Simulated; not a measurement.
# GaN/AlN: band offsets and transmission through a thin layer, part 5 of 5

Wanted: offsets, T(E) and decay with thickness for GaN/AlN. The lead is GaN zinc blende(111) and the layer set into it AlN zinc blende(111), on a common net of side 3.217 Å (+0.0 % and +3.4 % against typed lattice constants near PBE's). Layer spacings come from each crystal relaxed along the normal on that net, and the joins take bond lengths estimated from both crystals. The first steps treat the bulk crystals alone. PBEsol has lattice constants of its own, so the true strain differs. A measured valence offset exists (0.60 eV, GaN higher) and is compared at the end.

PBEsol DFT, plane waves, PAW files (the session's first sound run).

So far. Step 14 (T(E) with relaxed joins, stack GaN 14 / AlN 12, barrier …): At the listed wavevectors the lead's channels close after +0.12 eV and open again at +1.68 eV (grid energies). At +1.88 eV, 0.2 eV over the upper of these grid energies, the mean transmission is 0.0061, and at -0.08 eV it is 0.040. In the worse lead the potential repeats within 37 meV, which the program flags as too much for a lead, so a field runs through the lead, as a polar stacking gives, or the lead is short.

### 16. A repeat with changed settings

This step: PBEsol DFT, plane waves, PAW files; ballistic transmission by layer matching, the first crystal as both leads; changed: magnetization = {"spin_polarized": true}, basis.xc_grid = 2.

System of this step: GaN (14) / AlN (4). The cell holds 18 atoms: 9 N, 7 Ga and 2 Al. Its edges and angles: a = 3.217 Å, b = 3.217 Å, c = 23.071 Å, α = 90.0°, β = 90.0°, γ = 120.0°. Regions: 0: GaN, 14 atoms (7 N and 7 Ga); 1: AlN, 4 atoms (2 N and 2 Al). The structure's axis is c.

This run repeats an earlier one, its twin (the barrier run, GaN 14 / AlN 4), with three settings changed (starting moments or atoms, magnetization.spin_polarized, basis.xc_grid; files written aside). It is meant to test how the run responds, whether spin polarisation matters and whether the numerical route changes the result or only the time. Where the input is shown as a difference, that is against the step before, not the twin.

File input.yaml:

```yaml
crystal:
  lattice:
    - [3.217, 0.0, 0.0]
    - [-1.6085, 2.786003724, 0.0]
    - [0.0, 0.0, 23.0708675967]
  atoms:
    - { symbol: "N", position: [0.0, 0.0, 0.0], spin: 1.0 }
    - { symbol: Ga, position: [0.3333333333, 0.6666666667, 0.0274653848], spin: 1.0 }
    - { symbol: "N", position: [0.3333333333, 0.6666666667, 0.1119999781], spin: 2.0 }
    - { symbol: Ga, position: [0.6666666667, 0.3333333333, 0.1394653629], spin: 1.0 }
    - { symbol: "N", position: [0.6666666667, 0.3333333333, 0.2239999562], spin: 1.0 }
    - { symbol: Ga, position: [0.0, 0.0, 0.251465341], spin: 3.0 }
    - { symbol: "N", position: [0.0, 0.0, 0.3359999343], spin: 3.0 }
    - { symbol: Ga, position: [0.3333333333, 0.6666666667, 0.3634653191], spin: 3.0 }
    - { symbol: "N", position: [0.3333333333, 0.6666666667, 0.4479999125], spin: 1.0 }
    - { symbol: Ga, position: [0.6666666667, 0.3333333333, 0.4754652972], spin: 3.0 }
    - { symbol: "N", position: [0.6666666667, 0.3333333333, 0.5599998906], spin: 2.0 }
    - { symbol: Ga, position: [0.0, 0.0, 0.5874652753], spin: 2.0 }
    - { symbol: "N", position: [0.0, 0.0, 0.6719998687], spin: 2.0 }
    - { symbol: Ga, position: [0.3333333333, 0.6666666667, 0.6994652535], spin: 3.0 }
    - { symbol: "N", position: [0.3333333333, 0.6666666667, 0.783170124], spin: 3.0 }
    - { symbol: Al, position: [0.6666666667, 0.3333333333, 0.8087284999], spin: 2.0 }
    - { symbol: "N", position: [0.6666666667, 0.3333333333, 0.8911702006], spin: 3.0 }
    - { symbol: Al, position: [0.0, 0.0, 0.9167285765], spin: 2.0 }
kpoints:
  mp_grid: { grid: [12, 12, 1] }
scf:
  occupations: { method: fixed }
  max_iter: 120
hamiltonian:
  xc: pbesol
output:
  eigenvalues: true
  transmission:
    leads: [[6, 8]]
    kpoints: [[0.0, 0.0]]
    e_range: [-1.5, 3.5]
    de: 0.06
  write_potential: true
  write_density: true
  volumetric_format: npy
magnetization:
  spin_polarized: true
basis:
  xc_grid: 2
```

Command:

```console
> dft run input.yaml --threads 4 --pin off --max-ram 16384MiB --backend cpu --events-out ev --progress --plain --runs-dir out
```

Numbers of over 12 decimals in the logs are rounded to 6 here.

Log:

```text
Error: inconsistent input (scf.occupations.method, magnetization): a σ = 0 step fill (method: fixed, or a smearing width below the step floor) with no hard lock on the total moment puts the same N_el/2 bands in each spin channel, which gives a total moment of zero, but the starting moments sum to +38.0000 μB; make the starting moments (crystal.atoms[].spin / magnetization.per_species / magnetization.initial_magnetization) sum to zero, or set magnetization.spin_locking.lock_magnetization: hard with an even integer magnetization.initial_magnetization, or use a smearing method with a finite width, such as fermi_dirac
```

Wall time 0.1 s (4 threads of Arm Neoverse V2, shared host); peak memory 0.079 GiB.

The program refused the input before any cycle.

The program's message: “Error: inconsistent input (scf.occupations.method, magnetization): a σ = 0 step fill (method: fixed, or a smearing width below the step floor) with no hard lock on the total moment puts the same N_el/ …”

### 17. The same cell, other settings: basis.ecutwfc = "550 eV"

This step: PBEsol DFT, plane waves, PAW files; ballistic transmission by layer matching, the first crystal as both leads; changed: basis.ecutwfc = "550 eV".

This run repeats an earlier one, its twin (the barrier run, GaN 14 / AlN 4), with one setting changed (basis.ecutwfc; files written aside). It is meant to test whether the cutoff is converged. Where the input is shown as a difference, that is against the step before, not the twin.

File input.yaml:

```yaml
crystal:
  lattice:
    - [3.217, 0.0, 0.0]
    - [-1.6085, 2.786003724, 0.0]
    - [0.0, 0.0, 23.0708675967]
  atoms:
    - { symbol: "N", position: [0.0, 0.0, 0.0] }
    - { symbol: Ga, position: [0.3333333333, 0.6666666667, 0.0274653848] }
    - { symbol: "N", position: [0.3333333333, 0.6666666667, 0.1119999781] }
    - { symbol: Ga, position: [0.6666666667, 0.3333333333, 0.1394653629] }
    - { symbol: "N", position: [0.6666666667, 0.3333333333, 0.2239999562] }
    - { symbol: Ga, position: [0.0, 0.0, 0.251465341] }
    - { symbol: "N", position: [0.0, 0.0, 0.3359999343] }
    - { symbol: Ga, position: [0.3333333333, 0.6666666667, 0.3634653191] }
    - { symbol: "N", position: [0.3333333333, 0.6666666667, 0.4479999125] }
    - { symbol: Ga, position: [0.6666666667, 0.3333333333, 0.4754652972] }
    - { symbol: "N", position: [0.6666666667, 0.3333333333, 0.5599998906] }
    - { symbol: Ga, position: [0.0, 0.0, 0.5874652753] }
    - { symbol: "N", position: [0.0, 0.0, 0.6719998687] }
    - { symbol: Ga, position: [0.3333333333, 0.6666666667, 0.6994652535] }
    - { symbol: "N", position: [0.3333333333, 0.6666666667, 0.783170124] }
    - { symbol: Al, position: [0.6666666667, 0.3333333333, 0.8087284999] }
    - { symbol: "N", position: [0.6666666667, 0.3333333333, 0.8911702006] }
    - { symbol: Al, position: [0.0, 0.0, 0.9167285765] }
kpoints:
  mp_grid: { grid: [12, 12, 1] }
scf:
  occupations: { method: fixed }
  max_iter: 120
hamiltonian:
  xc: pbesol
output:
  eigenvalues: true
  transmission:
    leads: [[6, 8]]
    kpoints: [[0.0, 0.0]]
    e_range: [-1.5, 3.5]
    de: 0.06
  write_potential: true
  write_density: true
  volumetric_format: npy
basis:
  ecutwfc: "550 eV"
```

Log:

```text
[...]
Crystal: 18 atoms, lattice volume = 206.774 Å³
Basis set: ecut = 550 eV, 6077 PW (Γ)
Bands: 89, of which v1, the nominal top of the filled ones, is band 71 counted from 1 (70 counted from 0)
Symmetry: 6 space group operations
[...]
k-points: 19 of 144 (time reversal used)
[...]
SCF iter   1: F=—  HF=-30671.570636 eV  |F-HF|=—  |Δ(HF+E_count)|=         —  Δρ=1.16e-2  dr2=2.96e-1  ethr=1.77e-3  ⟨swp⟩=4.8  Hψ=5468  notcnv=0  defer=283
[...]
SCF iter   8: F=-30671.486404 eV  HF=-30671.486404 eV  |F-HF|=4.69e-10  |Δ(HF+E_count)|=   3.98e-8  Δρ=2.56e-6  dr2=1.47e-8  ethr=7.04e-11  ⟨swp⟩=3.0  Hψ=4315  notcnv=0
SCF 1 converged in 8 iterations: F = -30671.486404 eV  dr2 = 1.47e-8
[...]
transmission: 4 of 33 steps passed
transmission: 12 of 33 steps passed
[...]
transmission: 33 of 33 steps passed
SCF converged after 8 iterations
Free energy (F): -30671.486404 eV
[...]
Internal energy: -30671.486404 eV  (E = F + TS)
E sigma→0 (E₀):  -30671.486404 eV
Fermi energy:    8.792358 eV
[...]
--- Band table (eV; the first three rows and the last of 19) ---
  k-point 0: bands = [... 67 lower, 8.6527, 8.7838, 8.7838, 8.7924, 10.5906, 11.4536, 11.6692, 12.5779, ... 14 higher]
  k-point 1: bands = [... 67 lower, 8.4458, 8.5899, 8.7230, 8.7403, 11.1839, 11.8212, 12.0356, 12.8979, ... 14 higher]
  k-point 2: bands = [... 67 lower, 8.2052, 8.3900, 8.5512, 8.5534, 12.1223, 12.4932, 12.7604, 13.4030, ... 14 higher]
  k-point 18: bands = [... 67 lower, 6.6969, 7.0836, 7.0883, 7.1060, 13.9745, 14.2093, 14.3921, 14.7427, ... 14 higher]
--- Transmission ---
  basis      : 109 plane waves across, 33 finite elements along
  points     : 1, as listed
[...]
channels       : 0.000000e0 a spin
[...]
slowest decay  : 0.1167 /Å at (0.0000, 0.0000)
  junction   : crystal 0 to crystal 0, 9.04 to 29.53 Å
    transmission   : 0.000000e0 a spin
[...]
```

It took 18 s on 4 threads; peak memory 1 GiB; 68 s of CPU time.

This step gave:

```yaml
free_energy: -30671.4864 eV
fermi_energy: 8.792 eV
gap_on_the_k_mesh: 1.798 eV
potential_step_in_the_lower_lead: 20.8 meV
```

One spin. Transmission, mean over the listed wavevectors against energy, zero at the highest filled level on the SCF mesh:

| energy (eV) | transmission, mean over the listed wavevectors |
| --- | --- |
| -1.50 | 0.733 |
| -1.38 | 0.718 |
| -1.26 | 0.704 |
| -1.08 | 0.683 |
| -0.96 | 0.678 |
| -0.84 | 0.690 |
| -0.72 | 0.681 |
| -0.54 | 0.644 |
| -0.42 | 0.616 |
| -0.30 | 0.583 |
| -0.18 | 0.538 |
| 0.00 | 0.401 |
| 0.12 | 0.0767 |
| 0.24 | 0 |
| 0.36 | 0 |
| 0.54 | 0 |
| 0.66 | 0 |
| 0.78 | 0 |
| 0.90 | 0 |
| 1.08 | 0 |
| 1.20 | 0 |
| 1.32 | 0 |
| 1.44 | 0 |
| 1.62 | 0 |
| 1.74 | 0.237 |
| 1.86 | 0.386 |
| 1.98 | 0.473 |
| 2.16 | 0.559 |
| 2.28 | 0.604 |
| 2.40 | 0.643 |
| 2.52 | 0.677 |
| 2.70 | 0.722 |
| 2.82 | 0.748 |
| 2.94 | 0.770 |
| 3.06 | 0.787 |
| 3.24 | 0.807 |
| 3.36 | 0.815 |
| 3.48 | 0.818 |

The mean transmission between -1.50 and +3.48 eV is 0.437 against 0.437 in the twin: no change within 1 %, at 1.6 times the CPU time.

### 18. What came out

```yaml
valence_band_offset_barrier_less_lead: -0.748 eV
conduction_band_offset_barrier_less_lead: 0.601 eV
valence_band_offset_relaxed_joins: -0.571 eV
conduction_band_offset_relaxed_joins: 0.778 eV
```

In words: On joins as laid the valence offset is -0.75 eV and the conduction offset +0.60 eV. The second crystal's gap straddles the lead's (type I), so it is a barrier for electrons and for holes. The averaged potential climbs by up to 0.11 eV across a window, a built-in field, so the offset depends on where it is read. Relaxing the joins moves the cell's gap from 1.85 to 1.88 eV. The offsets join the lowest edges, whatever their valley, so carriers of one wavevector can meet a higher barrier. On relaxed joins the offsets are -0.57 and +0.78 eV, of the same type. Experiment puts the valence edge of GaN 0.60 ± 0.24 eV above that of AlN (photoemission on the polar wurtzite face, quoted from earlier work; Band offsets of non-polar A-plane GaN/AlN and AlN/GaN heterostructures measured by X-ray photoemission spectroscopy, 2014). This run gives +0.57 eV, within 0.1 eV of it. Strain and layer thickness needn't match the sample's. A semilocal functional narrows gaps, and that error enters the offsets. The transmission is the mean over the listed wavevectors alone, without spin-orbit coupling.

[Logs are printed without paths, hosts, clocks, repeated set-up lines and the standing remarks that a program may print on its own settings, such as how far it seeks lower states.]

[Hosts, paths, dates, database ids (printed as entryN), source tags and the programs' standing remarks are cut or masked in the printed files.]
